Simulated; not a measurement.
# Charge state +1 of V_Ga-O_N in GaN (F-43m), part 2 of 2

One charge state (+1) of a complex in GaN (F-43m), run in a cell of 54 host atoms with 1 site emptied and O put on another atom's site.

Plane-wave PAW DFT, r2SCAN; relaxation and single points of a defect supercell at fixed charge in a uniform background.

So far: The starting structure; Relaxing the atoms, r2SCAN.

**3. Levels and charges at this geometry**

Level of this step: plane-wave PAW DFT, r2SCAN; single point of a charged defect supercell on the structure relaxed with r2SCAN; PAW set soft_1.

This run also reports how far each state near the gap is spread, and the spin density at the nuclei.

File qp1_M1.point/input.yaml:

```yaml
crystal:
  checkpoint: "../qp1_M1.relax.run"
  host: checkpoint
total_charge: 1
basis:
  ecutwfc: 500
  xc_grid: 2
hamiltonian:
  xc: r2scan
  pseudopotentials: { kind: paw, paw: { folder: soft_1 } }
kpoints:
  mp_grid: { grid: [2, 2, 2], shift: [0.5, 0.5, 0.5] }
magnetization:
  spin_polarized: true
  initial_magnetization: 1
  spin_locking: { lock_magnetization: hard }
scf:
  occupations: { method: fixed }
  max_iter: 100
output:
  forces: true
  eigenvalues: true
  charged_corrections:
    epsilon: 6.0
    static_epsilon: 10.56
    defect_position: [0.375, 0.541667, 0.708333]
  eigenstates: { localisation: true }
  populations: true
  efg: {}
  band_densities: [{ bands: [v1, v1] }, { bands: [c1, c1] }]
  write_density: true
  write_potential: true
  volumetric_format: npy
  elf: true
checkpoint:
  read: "../qp1_M1.relax.run"
  write: "../qp1_M1.point.run"
  compress: false
  write_wavefunctions: false
  write_every: 100000
```

Command:

```console
$ dft run input.yaml --threads 4 --pin off --max-ram 15073MiB --backend cpu --events-out ev --progress --plain --runs-dir out
```

Numbers of over 12 decimals in the logs are rounded to 6 here.

Log:

```text
[...]
crystal.checkpoint: the structure is that of <dir>, a `relax` run, at its step 5: its result, under r2scan at a charge of 1 e; 53 atoms read, 0 with a starting moment; crystal.structure_sha256 for this input is
[...]
Crystal: 53 atoms, lattice volume = 614.353 Å³
Basis set: ecut = 500 eV, 15593 PW (Γ), exchange–correlation on 144×144×144 points (8 copies of the dense FFT grid, shifted against one another)
Bands: 290, of which v1, the nominal top of the filled ones, is band 237 counted from 1 (236 counted from 0)
Symmetry: 1 space group operations
[...]
k-points: 4 of 8 (time reversal used)
[...]
Stability of the state it starts from, as read at its close in the collinear treatment: not read, because the mixer in use, unlike msr1, does not test its closes by its own steps (another_mixer); its run was given moments
Starting moments: Σ|m| = 1 μB on 53 of 53 sites; this step starts from the density that it was given
[...]
SCF iter   1: F=—  HF=-109159.317635 eV  |F-HF|=—  |Δ(HF+E_count)|=         —  Δρ=9.10e-7 (↑9.09e-7 ↓9.10e-7)  dr2=1.87e-8  dr2_τ=1.16e-10  dr2_m=8.69e-12  M=1.000 μB ∫|m|=3.174 μB  β_m=1.20  ethr=1.25e-11  ⟨swp⟩=3.0  Hψ=5716  notcnv=0
[...]
SCF iter   2: F=-109159.317635 eV  HF=-109159.317635 eV  |F-HF|=9.39e-9  |Δ(HF+E_count)|=   7.73e-9  Δρ=7.29e-7 (↑7.29e-7 ↓7.29e-7)  dr2=1.25e-8  dr2_τ=6.86e-11  dr2_m=7.22e-13  M=1.000 μB ∫|m|=3.174 μB  ethr=3.95e-12  ⟨swp⟩=5.6  Hψ=9925  notcnv=0
SCF 1 converged in 2 iterations: F = -109159.317635 eV  dr2 = 1.25e-8
[...]
this state was not tested for a lower state beside it, because the mixer in use, unlike msr1, does not test its closes by its own steps (another_mixer; see scf.mixing.algorithm and scf.lower_state_search)
SCF converged after 2 iterations
Magnetization: 1.0000 μB (237.0000 up, 236.0000 down)
Absolute magnetization: 3.1822 μB (∫|ρ↑−ρ↓|, with the PAW one-centre terms)
[...]
Per-site moments (μB) at R_I (Å): [(-6.194614936188097e-7, 0.802380), (-0.00264079, 0.801820), (-8.148845601813945e-6, 0.802419), [... 50 left out ...]
Free energy (F): -109159.317635 eV
[...]
Internal energy: -109159.317635 eV  (E = F + TS)
E sigma→0 (E₀):  -109159.317635 eV
Fermi energy:    8.882367 (↑ 8.857234, ↓ 8.882367) eV
[...]
--- Forces (eV/Å), atoms counted from 1 ---
  atom   1  Ga     0.00038816     0.00031332    -0.00241612
  atom   2  N     -0.00371423     0.00578230     0.00193775
  [... 5 atoms left out ...]
  atom   8  N      0.00284379    -0.00066293    -0.00390092
  [... 3 atoms left out ...]
  atom  12  N      0.00377864    -0.00376417    -0.00127665
  [... 5 atoms left out ...]
  atom  18  N      0.01010374    -0.01240469    -0.00784285
  [... 6 atoms left out ...]
  atom  25  Ga     0.00996875    -0.01240686     0.00942774
  atom  26  N      0.00282133     0.00243380     0.00240038
  [... 2 atoms left out ...]
  atom  29  Ga     0.01012810    -0.01445057     0.00728078
  atom  30  O     -0.00329216     0.00495805     0.00138649
  [... 3 atoms left out ...]
  atom  34  N     -0.00993788    -0.01274677     0.00945088
  atom  35  N      0.01254993     0.01195394     0.01021689
  [... 10 atoms left out ...]
  atom  46  Ga     0.01099622    -0.00847709     0.00666377
  [... 7 atoms left out ...]
  max |Σ_I F_I| component: 4.55e-3 eV/Å
--- PAW observables at the nuclei: V_zz in 10²¹ V/m², potentials from the cell's mean, atoms counted from 1 ---
  [... 14 lines on atoms farther from the defect left out ...]
  atom   8  N  V_zz =    +0.469084   η = 0.5575   by run symmetry: allowed
            electrostatic potential = -517.253619 V   contact ρ = 1412.265444 e/Å³   contact ρ_s (e/Å³): all electrons +0.007064, valence +0.008290
  [... 6 lines on atoms farther from the defect left out ...]
  atom  12  N  V_zz =    +0.502675   η = 0.4779   by run symmetry: allowed
[...]
atom  18  N  V_zz =    +8.188133   η = 0.0057   by run symmetry: allowed
[...]
atom  25  Ga V_zz =    +5.694602   η = 0.0871   by run symmetry: allowed
[...]
atom  26  N  V_zz =    +0.530908   η = 0.4586   by run symmetry: allowed
[...]
atom  29  Ga V_zz =    +5.686901   η = 0.0819   by run symmetry: allowed
[...]
atom  30  O  V_zz =    -8.134436   η = 0.0044   by run symmetry: allowed
[...]
atom  34  N  V_zz =    +7.900906   η = 0.0088   by run symmetry: allowed
[...]
atom  35  N  V_zz =    +7.982829   η = 0.0063   by run symmetry: allowed
[...]
atom  46  Ga V_zz =    +5.696292   η = 0.0985   by run symmetry: allowed
[...]
--- Charged-cell corrections in eV (Makov–Payne, q = +1.000 e, ε = 6.000 of the electrons, 10.560 with the ions) ---
[...]
E_corr1          = +0.407697  (monopole, q²α_M/2εL)
  F Makov-Payne    = n/a  (the rows are of the electrons' constant alone; dft place-levels tells what screens the charge)
[...]
--- Band table (eV; the first three rows and the last of 8) ---
[...]
[... further k-points left out ...]
--- Löwdin populations: 53 sites ---
  site symbol       q [e]    m [muB]
     0     Ga     12.1448     0.0000
     1      N      5.7965    -0.0034
  [... 5 atoms left out ...]
     7      N      5.7975     0.0007
  [... 3 atoms left out ...]
    11      N      5.7977     0.0006
  [... 5 atoms left out ...]
    17      N      5.5387    -0.8699
  [... 6 atoms left out ...]
    24     Ga     12.0778     0.0012
    25      N      5.7976     0.0018
  [... 2 atoms left out ...]
    28     Ga     12.0774     0.0013
    29      O      6.6967     0.0117
  [... 3 atoms left out ...]
    33      N      5.5392     0.8905
    34      N      5.5379     0.8944
  [... 10 atoms left out ...]
    45     Ga     12.0778    -0.0023
  [... 7 atoms left out ...]
  spilling = 0.001704 (of n_electrons = 473.000000)
--- Band densities, each state counted as filled ---
  window                                       electrons  max residual (eV)  cut levels
  bands: [v1, v1]                    1.000000 + 1.000000             2.6e-5           0
  bands: [c1, c1]                    1.000000 + 1.000000             2.4e-5           0
```

Run time: 2.1 min. Hardware: 4 threads of Arm Neoverse V2, shared host; peak memory 4.7 GiB.

States next to the filling edge at the first k-point, on the run's own zero (eigenstates.tsv). The participation number counts the atoms that a state is spread over, of 53; bands count from 0.

```
spin  band  energy (eV)  occupation  participation  largest share on  share
down   230        8.178        1.00           32.7               N10   0.06
down   231        8.206        1.00           29.6               N20   0.06
down   232        8.404        1.00           32.6               N41   0.05
down   233        8.437        1.00           34.7               N49   0.05
down   234        8.822        1.00           29.6               N37   0.05
down   235        8.882        1.00           32.9                N2   0.05
down   236        9.826        0.00            4.2               N35   0.41
down   237       10.354        0.00            3.6               N34   0.44
down   238       11.906        0.00           51.7               N12   0.02
down   239       13.645        0.00           49.2              Ga29   0.03
down   240       13.716        0.00           43.5              Ga25   0.05
  up   231        8.193        1.00           33.4               N49   0.05
  up   232        8.197        1.00           33.5               N41   0.06
  up   233        8.370        1.00           33.7               N20   0.05
  up   234        8.408        1.00           34.7               N49   0.04
  up   235        8.803        1.00           29.3               N39   0.06
  up   236        8.857        1.00           32.5               N39   0.05
  up   237       10.111        0.00            2.2               N18   0.67
  up   238       11.862        0.00           51.7               N26   0.02
  up   239       13.606        0.00           50.3              Ga29   0.03
  up   240       13.678        0.00           43.4              Ga46   0.05
  up   241       13.783        0.00           48.2              Ga42   0.03
```

Under r2SCAN at the first k-point of a 2×2×2 shifted mesh, the highest filled state is spin down, spread over 33 of 53 atoms, and the lowest empty one, 0.94 eV above it, is spin down, spread over 4 of 53 atoms.

Valence electrons by atom (Löwdin), nearest atoms first, with the excess over far atoms of the same element, which can also hold differences between inequivalent host sites (the log counts sites from 0):

```
atom  distance from the centre (Å)  electrons  excess
 O30                          1.14      6.697       -
Ga25                          2.47     12.078  -0.069
Ga29                          2.47     12.077  -0.069
Ga46                          2.47     12.078  -0.069
 N18                          2.68      5.539  -0.255
 N35                          2.69      5.538  -0.256
 N34                          2.69      5.539  -0.255
  N8                          3.31      5.797   0.004
```

The largest moments in the atoms' spheres: N35 0.62, N34 0.61, N18 -0.60, N32 0.07, N20 0.04, N24 0.04 μB.

Spin density in the bc plane at fractional x = 0.375, through the centre, with atoms of Ga and N and O within 0.45 Å of it.

Ten even steps from '_' (-0.01 e/Å³) to '@' (0.58 e/Å³), each cell a mean:
```
______________________________________________________
______________________________________________________
______________________________________________________
__________________________________________....________
____________________________________..====..::..______
____________________________________..==@@**..________
______________________________________..==**::________
________________________________________......________
______________________________________________________
______________________________________________________
______________________________________________________
____________________________________..::::..__________
____________________________________..++##==..________
______________________________________::%%%%::________
________________________________________......________
__________________________________________..::________
__________________________________________......______
______________________________________________________
______________________________________________________
______________________________________________________
____..__________________________________..____________
______________________________________________________
________________________________________....__________
______________________________________________________
```
Columns run along b (9.5 Å), rows up along c (9.5 Å). Atoms in or near the plane, at fractional coordinates: Ga at (0.00, 0.00), N at (0.08, 0.08), Ga at (0.01, 0.33), N at (0.08, 0.42), Ga at (0.01, 0.66), N at (0.08, 0.75), Ga at (0.33, 0.00), N at (0.42, 0.08), Ga at (0.33, 0.33), N at (0.42, 0.42), Ga at (0.33, 0.67), O at (0.39, 0.76), Ga at (0.66, 0.00), N at (0.75, 0.08) and more.

Valence density in the bc plane at fractional x = 0.375, through the centre, with atoms of Ga and N and O within 0.45 Å of it. It is the smooth field of the valence electrons, not physical close to the nuclei.

Ten steps, logarithmic in the rise over the least value, from '_' (0 e/Å³) to '@' (10 e/Å³), each cell a mean:
```
@@**--::::::--**@@@@**--::::::--++@@@@**--::::::--**@@
**++--::......--++**++--::......--==**++--::......--++
====--::..__..::--====--::..____..::======--........--
==++++==::......--++++++--..______..--++++==--......::
==******==::..::--++####++--..____..--++****++--::..::
==**####**==------==**####==::______..--**##**==------
====******====++++==++****==::________..--++++++==++++
%%++==========##@@%%==------::__________..::----==**@@
@@##==::::::--**@@@@**--::....______________..::--++@@
##**==::......--++**++--::..____________________..::++
====--::..__....--====--::..______________________..--
==++++==::......::==++++==::..____..::::::....____..::
==******==::....::==******==::....::--======--::....::
==**####**==------==**####**==--------++****++----::--
==++******====++++====******====++++==++**##**++==++++
%%++==========##@@%%++==========##@@##++==++++++==**@@
@@##==--::::--**@@@@##--::::::--**@@@@**----------++%%
****==::......--++**++--::......--++**++--::....::--==
====--::..__....--====--::..__....--====--::........--
==++++==::......::==++++--::......::==++++--::......::
==******==::....::==******==::..::::==******==::....::
==**####++==------==**####++==------==**####++==------
==++******====++**==++******====++**====******====++**
%%++==========##@@%%++==========##@@%%++==========##@@
```
Columns run along b (9.5 Å), rows up along c (9.5 Å). Atoms in or near the plane, at fractional coordinates: Ga at (0.00, 0.00), N at (0.08, 0.08), Ga at (0.01, 0.33), N at (0.08, 0.42), Ga at (0.01, 0.66), N at (0.08, 0.75), Ga at (0.33, 0.00), N at (0.42, 0.08), Ga at (0.33, 0.33), N at (0.42, 0.42), Ga at (0.33, 0.67), O at (0.39, 0.76), Ga at (0.66, 0.00), N at (0.75, 0.08) and more.

ELF in the bc plane at fractional x = 0.375, through the centre, with atoms of Ga and N and O within 0.45 Å of it. It is the smooth field of the valence electrons, not physical close to the nuclei.

Ten even steps from '0' (0.01) to '9' (0.86), each cell a mean:
```
012454210012465210012454210
112111111111122111112111111
443210013332100012455410013
899741026888620014899962015
898884115889972003799996215
796697212798996101588898322
379897311269998400268998411
026886300025787400025787310
012454210011233100000244210
112111111112100000000001111
333210013444310001332100013
898741025899851013677630025
898884125898884114899973125
796697222796697222798897222
379897311379897311389898311
026897310026886200137998410
012455210012454210013676310
112111111112111111112222211
343210013343210013343210013
898741025898741025899741015
898884125898984125898884115
796696222796696222796796222
379897311379897311379897311
026897300026897300026887300
```
Columns run along b (9.5 Å), rows up along c (9.5 Å). Atoms in or near the plane, at fractional coordinates: Ga at (0.00, 0.00), N at (0.08, 0.08), Ga at (0.01, 0.33), N at (0.08, 0.42), Ga at (0.01, 0.66), N at (0.08, 0.75), Ga at (0.33, 0.00), N at (0.42, 0.08), Ga at (0.33, 0.33), N at (0.42, 0.42), Ga at (0.33, 0.67), O at (0.39, 0.76), Ga at (0.66, 0.00), N at (0.75, 0.08) and more.

**4. Results**

```yaml
charge: +1
total_moment: 1.00 μB, locked in the input
energy_gained_in_the_first_finished_relaxation_of_this_state_as_set_up: 2.10 eV, from the randomly displaced start
largest_displacement_from_the_ideal_sites: 0.25 Å
atoms_nearest_to_the_centre: O 1.14, Ga 2.47, Ga 2.47, Ga 2.47, N 2.68, N 2.69, N 2.69 Å
highest_filled_state_at_the_first_k_point: spin down, spread over 33 of 53 atoms
lowest_empty_state_at_the_first_k_point: 0.94 eV above it, spin down, spread over 4 of 53 atoms
largest_moment_in_an_atom_s_sphere: 0.62 μB on N35; 2 others come within a tenth of that
```

In words: At charge +1 the cell relaxes by 2.10 eV from its start (a figure that depends in part on that start) in its first finished relaxation; after the last one (r2SCAN) atoms stand up to 0.25 Å from the ideal sites; at the first k-point the highest filled state is spread over 33 of 53 atoms and the lowest empty one lies 0.94 eV above it. The energy fell by 2.099 eV from the randomly displaced start; against the sites as typed, N18 ends farthest off, by 0.25 Å, once the mean shift is taken out. Limits: r2SCAN makes the gap too small and tends to spread out bound carriers.

[Logs are printed without paths, hosts, clocks, repeated set-up lines and the standing remarks that a program may print on its own settings, such as how far it seeks lower states.]

[Hosts, paths, dates, database ids (printed as entryN), source tags and the programs' standing remarks are cut or masked in the printed files.]

[A defect's name tells the site on which it was built; relaxed atoms can leave that site.]

[For some hosts the program warned that the k-mesh of the response run may be too coarse for force constants and the static dielectric constant; such warnings are not shown here.]
